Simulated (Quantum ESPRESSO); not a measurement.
# E(M) of SrCo2As2

How stiff is the total moment of SrCo2As2, and does E(M) have further minima?

Program: Quantum ESPRESSO 7.5. Level of theory: LDA; plane waves with GBRV 1.5 LDA potentials, no spin-orbit coupling. Results are calculated unless marked as measured.

## (1) Set-up

Symmetry: I4/mmm, No. 139, tetragonal system. Conventional cell: a = 3.982 Å, b = 3.982 Å, c = 11.449 Å, α = 90.00°, β = 90.00°, γ = 90.00°. Nearest to Sr lie 8 As at 3.29 Å and 8 Co at 3.49 Å. Co has 4 As at 2.30 Å and 4 Co at 2.82 Å and 4 Sr at 3.49 Å nearest. Nearest to As lie 4 Co at 2.30 Å and 4 Sr at 3.29 Å. Farther neighbours are not listed.

The cell comes from Materials Project 2023-11-01, a database of computed structures, and need not be the stable phase.

## (2) No moment imposed

The input, pw.in:

```
&CONTROL
  calculation = 'scf'
  prefix = 'pwscf'
  outdir = './tmp'
  pseudo_dir = './pseudo'
  disk_io = 'nowf'
/
&SYSTEM
  ibrav = 0
  nat = 5
  ntyp = 3
  ecutwfc = 40
  ecutrho = 280
  nbnd = 39
  occupations = 'smearing'
  smearing = 'fd'
  degauss = 0.00367493
  nspin = 2
  starting_magnetization(1) = 0
  starting_magnetization(2) = 0.1176
  starting_magnetization(3) = 0
/
&ELECTRONS
  conv_thr = 1d-08
  electron_maxstep = 150
  mixing_beta = 0.3
/
ATOMIC_SPECIES
Sr     87.6200 sr_lda_v1.uspp.F.UPF
Co     58.9332 co_lda_v1.2.uspp.F.UPF
As     74.9216 as_lda_v1.uspp.F.UPF
CELL_PARAMETERS bohr
  -3.7619860731    3.7619860731   10.8174786509
   3.7619860731   -3.7619860731   10.8174786509
   3.7619860731    3.7619860731  -10.8174786509
ATOMIC_POSITIONS crystal
Sr      0.0000000000    0.0000000000    0.0000000000
Co      0.7500000000    0.2500000000    0.5000000000
Co      0.2500000000    0.7500000000    0.5000000000
As      0.3513547100    0.3513547100    0.0000000000
As      0.6486452900    0.6486452900    0.0000000000
K_POINTS automatic
10 10 10 0 0 0
```

Started as:

```bash
OMP_NUM_THREADS=1 mpirun -n 4 pw.x -nk 4 -in pw.in > pw.out
```

What it wrote:

```text
Program PWSCF v.7.5 starts

     Message from routine setup:
     using ibrav=0 with symmetry is DISCOURAGED, use correct ibrav instead

     K-points division:     npool     =       4
     Subspace diagonalization in iterative solution of the eigenvalue problem:

     G-vector sticks info
     --------------------
     sticks:   dense  smooth     PW     G-vecs:    dense   smooth      PW
     Sum        2573    1471    525                48449    20951    4441

     Using Slab Decomposition

     bravais-lattice index     =            0
     lattice parameter (alat)  =      12.0550  a.u.
     unit-cell volume          =     612.3792 (a.u.)^3
     number of atoms/cell      =            5
     number of atomic types    =            3
     number of electrons       =        54.00
     number of Kohn-Sham states=           39
     kinetic-energy cutoff     =      40.0000  Ry
     charge density cutoff     =     280.0000  Ry
     scf convergence threshold =      1.0E-08
     mixing beta               =       0.3000
     number of iterations used =            8  plain     mixing
     Exchange-correlation= SLA  PZ   NOGX NOGC
                           (   1   1   0   0   0   0   0)

     celldm(1)=  12.054996  celldm(2)=   0.000000  celldm(3)=   0.000000
     celldm(4)=   0.000000  celldm(5)=   0.000000  celldm(6)=   0.000000

     crystal axes: (cart. coord. in units of alat)
               a(1) = (  -0.312069   0.312069   0.897344 )
               a(2) = (   0.312069  -0.312069   0.897344 )
               a(3) = (   0.312069   0.312069  -0.897344 )

     reciprocal axes: (cart. coord. in units 2 pi/alat)
               b(1) = (  0.000000  1.602212  0.557200 )
               b(2) = (  1.602212  0.000000  0.557200 )
               b(3) = (  1.602212  1.602212  0.000000 )

     PseudoPot. # 1 for Sr read from file:
     sr_lda_v1.uspp.F.UPF
     Pseudo is Ultrasoft + core correction, Zval = 10.0
     Generated by new atomic code, or converted to UPF format
     Using radial grid of  883 points,  6 beta functions with:
                l(1) =   0
                l(2) =   0
                l(3) =   1
                l(4) =   1
                l(5) =   2
                l(6) =   2
     Q(r) pseudized with  6 coefficients,  rinner =    1.400   1.400   1.400
                                                       1.400   1.400

     PseudoPot. # 2 for Co read from file:
     co_lda_v1.2.uspp.F.UPF
     Pseudo is Ultrasoft + core correction, Zval = 17.0
     Generated by new atomic code, or converted to UPF format
     Using radial grid of  863 points,  6 beta functions with:
                l(1) =   0
                l(2) =   0
                l(3) =   1
                l(4) =   1
                l(5) =   2
                l(6) =   2
     Q(r) pseudized with  8 coefficients,  rinner =    1.200   1.200   1.200
                                                       1.200   1.200

     PseudoPot. # 3 for As read from file:
     as_lda_v1.uspp.F.UPF
     Pseudo is Ultrasoft + core correction, Zval =  5.0
     Generated by new atomic code, or converted to UPF format
     Using radial grid of  875 points,  6 beta functions with:
                l(1) =   0
                l(2) =   0
                l(3) =   1
                l(4) =   1
                l(5) =   2
                l(6) =   2
     Q(r) pseudized with  8 coefficients,  rinner =    1.300   1.300   1.300
                                                       1.300   1.300

     atomic species   valence    mass     pseudopotential
     Sr               10.00    87.62000     Sr( 1.00)
     Co               17.00    58.93320     Co( 1.00)
     As                5.00    74.92160     As( 1.00)

     Starting magnetic structure
     atomic species   magnetization
     Sr              0.000
     Co              0.118
     As              0.000

     16 Sym. Ops., with inversion, found

   Cartesian axes

     site n.     atom                  positions (alat units)
         1        Sr     tau(   1) = (   0.0000000   0.0000000   0.0000000  )
         2        Co     tau(   2) = (   0.0000000   0.3120686   0.4486720  )
         3        Co     tau(   3) = (   0.3120686   0.0000000   0.4486720  )
         4        As     tau(   4) = (  -0.0000000  -0.0000000   0.6305721  )
         5        As     tau(   5) = (   0.0000000   0.0000000   1.1641160  )

     number of k points=   102  Fermi-Dirac smearing, width (Ry)=  0.0037

     Number of k-points >= 100: set verbosity='high' to print them.

     Dense  grid:    48449 G-vectors     FFT dimensions: (  72,  72,  72)

     Smooth grid:    20951 G-vectors     FFT dimensions: (  50,  50,  50)

     Check: negative core charge=   -0.000012
     Generating pointlists ...
     new r_m :   0.2127 (alat units)  2.5644 (a.u.) for type    1
     new r_m :   0.1490 (alat units)  1.7962 (a.u.) for type    2
     new r_m :   0.1490 (alat units)  1.7962 (a.u.) for type    3

     Initial potential from superposition of free atoms

     starting charge      51.9725, renormalised to      54.0000

     negative rho (up, down):  3.299E-02 3.299E-02
     Starting wfcs are   47 randomized atomic wfcs

     Self-consistent Calculation

     iteration #  1     ecut=    40.00 Ry     beta= 0.30
     Davidson diagonalization with overlap
     ethr =  1.00E-02,  avg # of iterations =  3.3

     negative rho (up, down):  3.230E-02 3.230E-02

     total energy              =    -739.90130363 Ry
     estimated scf accuracy    <      18.70740486 Ry

     total magnetization       =     1.89 Bohr mag/cell
     absolute magnetization    =     2.59 Bohr mag/cell

     iteration #  2     ecut=    40.00 Ry     beta= 0.30
     Davidson diagonalization with overlap
     ethr =  1.00E-02,  avg # of iterations =  3.0

     negative rho (up, down):  3.206E-02 3.206E-02

     total energy              =    -745.53156143 Ry
     estimated scf accuracy    <      26.62685383 Ry

     total magnetization       =     0.16 Bohr mag/cell
     absolute magnetization    =     0.24 Bohr mag/cell

     iteration #  3     ecut=    40.00 Ry     beta= 0.30
     Davidson diagonalization with overlap
     ethr =  1.00E-02,  avg # of iterations =  2.0

     negative rho (up, down):  3.196E-02 3.197E-02

     total energy              =    -746.04645539 Ry
     estimated scf accuracy    <       2.75305402 Ry

     total magnetization       =     0.80 Bohr mag/cell
     absolute magnetization    =     1.05 Bohr mag/cell

     [... further iterations left out ...]

     iteration # 15     ecut=    40.00 Ry     beta= 0.30
     Davidson diagonalization with overlap
     ethr =  1.39E-08,  avg # of iterations =  1.1

     negative rho (up, down):  3.271E-02 3.272E-02

     total energy              =    -746.73975860 Ry
     estimated scf accuracy    <       0.00000283 Ry

     total magnetization       =     1.09 Bohr mag/cell
     absolute magnetization    =     1.16 Bohr mag/cell

     iteration # 16     ecut=    40.00 Ry     beta= 0.30
     Davidson diagonalization with overlap
     ethr =  5.25E-09,  avg # of iterations =  1.6

     negative rho (up, down):  3.271E-02 3.272E-02

     total energy              =    -746.73975913 Ry
     estimated scf accuracy    <       0.00000011 Ry

     total magnetization       =     1.08 Bohr mag/cell
     absolute magnetization    =     1.16 Bohr mag/cell

     iteration # 17     ecut=    40.00 Ry     beta= 0.30
     Davidson diagonalization with overlap
     ethr =  2.09E-10,  avg # of iterations =  2.8

     negative rho (up, down):  3.271E-02 3.272E-02

     total energy              =    -746.73975915 Ry
     estimated scf accuracy    <       0.00000001 Ry

     total magnetization       =     1.08 Bohr mag/cell
     absolute magnetization    =     1.16 Bohr mag/cell

     iteration # 18     ecut=    40.00 Ry     beta= 0.30
     Davidson diagonalization with overlap
     ethr =  2.55E-11,  avg # of iterations =  3.5

     negative rho (up, down):  3.271E-02 3.272E-02

     Magnetic moment per site  (integrated on atomic sphere of radius R)
     atom   1 (R=0.213)  charge=  8.2923  magn=  0.0116
     atom   2 (R=0.149)  charge= 15.2762  magn=  0.5219
     atom   3 (R=0.149)  charge= 15.2762  magn=  0.5219
     atom   4 (R=0.149)  charge=  2.3987  magn= -0.0007
     atom   5 (R=0.149)  charge=  2.3987  magn= -0.0007

     End of self-consistent calculation

     Number of k-points >= 100: set verbosity='high' to print the bands.

     the Fermi energy is    11.1950 ev

!    total energy              =    -746.73975916 Ry
     estimated scf accuracy    <          1.3E-09 Ry
     smearing contrib. (-TS)   =      -0.00209900 Ry
     internal energy E=F+TS    =    -746.73766015 Ry

     The total energy is F=E-TS. E is the sum of the following terms:
     one-electron contribution =    -570.63147364 Ry
     hartree contribution      =     308.92176774 Ry
     xc contribution           =    -145.27121808 Ry
     ewald contribution        =    -339.75673617 Ry

     total magnetization       =     1.08 Bohr mag/cell
     absolute magnetization    =     1.16 Bohr mag/cell

     convergence has been achieved in  18 iterations

=------------------------------------------------------------------------------=
   JOB DONE.
=------------------------------------------------------------------------------=
```

Wall time 5 min (4 MPI ranks of Intel Xeon 6975P-C (Granite Rapids), shared host); peak memory 0.89 GiB.

Spin moment in the atom's sphere by atom:

| atom | spin moment in the atom's sphere (μB) |
| --- | --- |
| Sr1 | 0.012 |
| Co2 | 0.522 |
| Co3 | 0.522 |
| As4 | -0.001 |
| As5 | -0.001 |

Numbers from this step:

```
smearing term TS       : 0.02856 eV
magnetization          : 1.084 μB
absolute magnetization : 1.16 μB
final state            : ferromagnetic
```

## (3) Moment fixed at 0 μB

The two spin channels are filled to separate Fermi energies, so that the total moment meets the target. Half of the up one less the down one is the slope dE/dM.

pw.in, as its differences from that of step 2:

```diff
@@ -13,3 +13,3 @@
   ecutrho = 280
-  nbnd = 39
+  nbnd = 38
   occupations = 'smearing'
@@ -19,4 +19,5 @@
   starting_magnetization(1) = 0
-  starting_magnetization(2) = 0.1176
+  starting_magnetization(2) = 0.0059
   starting_magnetization(3) = 0
+  tot_magnetization = 0
 /
```

What it wrote:

```text
     [... lines left out ...]
Program PWSCF v.7.5 starts
     [... lines left out ...]
     number of atoms/cell      =            5
     [... lines left out ...]
     number of electrons       =        54.00 (up:  27.00, down:  27.00)
     number of Kohn-Sham states=           38
     kinetic-energy cutoff     =      40.0000  Ry
     charge density cutoff     =     280.0000  Ry
     scf convergence threshold =      1.0E-08
     [... lines left out ...]
     16 Sym. Ops., with inversion, found
     [... lines left out ...]
     number of k points=   102  Fermi-Dirac smearing, width (Ry)=  0.0037
     [... lines left out ...]
     iteration # 17     ecut=    40.00 Ry     beta= 0.30
     [... lines left out ...]
     Magnetic moment per site  (integrated on atomic sphere of radius R)
     atom   1 (R=0.213)  charge=  8.2920  magn= -0.0000
     atom   2 (R=0.149)  charge= 15.2792  magn=  0.0001
     atom   3 (R=0.149)  charge= 15.2792  magn=  0.0001
     atom   4 (R=0.149)  charge=  2.3974  magn= -0.0000
     atom   5 (R=0.149)  charge=  2.3974  magn= -0.0000
     [... lines left out ...]
     the spin up/dw Fermi energies are    11.1982   11.1983 ev
!    total energy              =    -746.73759606 Ry
     estimated scf accuracy    <          2.6E-09 Ry
     smearing contrib. (-TS)   =      -0.00384499 Ry
     [... lines left out ...]
     total magnetization       =     0.00 Bohr mag/cell
     absolute magnetization    =     0.00 Bohr mag/cell
     convergence has been achieved in  17 iterations
```

The job ended after 4.4 min (4 MPI ranks; peak memory 0.9 GiB).

This step gave:

```yaml
magnetization: 0 μB
absolute_magnetization: 0 μB
half_the_difference_of_the_two_fermi_energies: -0.1 meV
largest_moment: 0 μB
```

## (4) Moment fixed at 0.228 μB

pw.in, as its differences from that of step 3:

```diff
@@ -19,5 +19,5 @@
   starting_magnetization(1) = 0
-  starting_magnetization(2) = 0.0059
+  starting_magnetization(2) = 0.0067
   starting_magnetization(3) = 0
-  tot_magnetization = 0
+  tot_magnetization = 0.228
 /
```

What it wrote:

```text
     [... lines left out ...]
Program PWSCF v.7.5 starts
     [... lines left out ...]
     number of atoms/cell      =            5
     [... lines left out ...]
     number of electrons       =        54.00 (up:  27.11, down:  26.89)
     number of Kohn-Sham states=           38
     kinetic-energy cutoff     =      40.0000  Ry
     charge density cutoff     =     280.0000  Ry
     scf convergence threshold =      1.0E-08
     [... lines left out ...]
     16 Sym. Ops., with inversion, found
     [... lines left out ...]
     number of k points=   102  Fermi-Dirac smearing, width (Ry)=  0.0037
     [... lines left out ...]
     iteration # 16     ecut=    40.00 Ry     beta= 0.30
     [... lines left out ...]
     Magnetic moment per site  (integrated on atomic sphere of radius R)
     atom   1 (R=0.213)  charge=  8.2920  magn= -0.0025
     atom   2 (R=0.149)  charge= 15.2789  magn=  0.1270
     atom   3 (R=0.149)  charge= 15.2789  magn=  0.1270
     atom   4 (R=0.149)  charge=  2.3974  magn= -0.0033
     atom   5 (R=0.149)  charge=  2.3974  magn= -0.0033
     [... lines left out ...]
     the spin up/dw Fermi energies are    11.1729   11.2240 ev
!    total energy              =    -746.73781889 Ry
     estimated scf accuracy    <          7.8E-09 Ry
     smearing contrib. (-TS)   =      -0.00364858 Ry
     [... lines left out ...]
     total magnetization       =     0.23 Bohr mag/cell
     absolute magnetization    =     0.29 Bohr mag/cell
     convergence has been achieved in  16 iterations
```

Run time: 4 min. Hardware: 4 MPI ranks; peak memory 0.88 GiB.

Spin moment in the atom's sphere by atom:

| atom | spin moment in the atom's sphere (μB) |
| --- | --- |
| Sr1 | -0.003 |
| Co2 | 0.127 |
| Co3 | 0.127 |
| As4 | -0.003 |
| As5 | -0.003 |

This step gave:

```
magnetization                                 : 0.228 μB
absolute magnetization                        : 0.287 μB
half the difference of the two Fermi energies : -25.6 meV
```

[end of part 1 of 2]

[Logs and program files are shortened in this print: banners, set-up blocks, solver, clock and traceback lines can be left out without a mark of their own.]

[Logs are printed without paths, hosts, clocks, repeated set-up lines and the standing remarks that a program may print on its own settings, such as how far it seeks lower states.]

[Hosts, paths, dates, database ids (printed as entryN), source tags and the programs' standing remarks are cut or masked in the printed files.]

[Where a cell is said to come from a database of computed structures, the database is the Materials Project.]
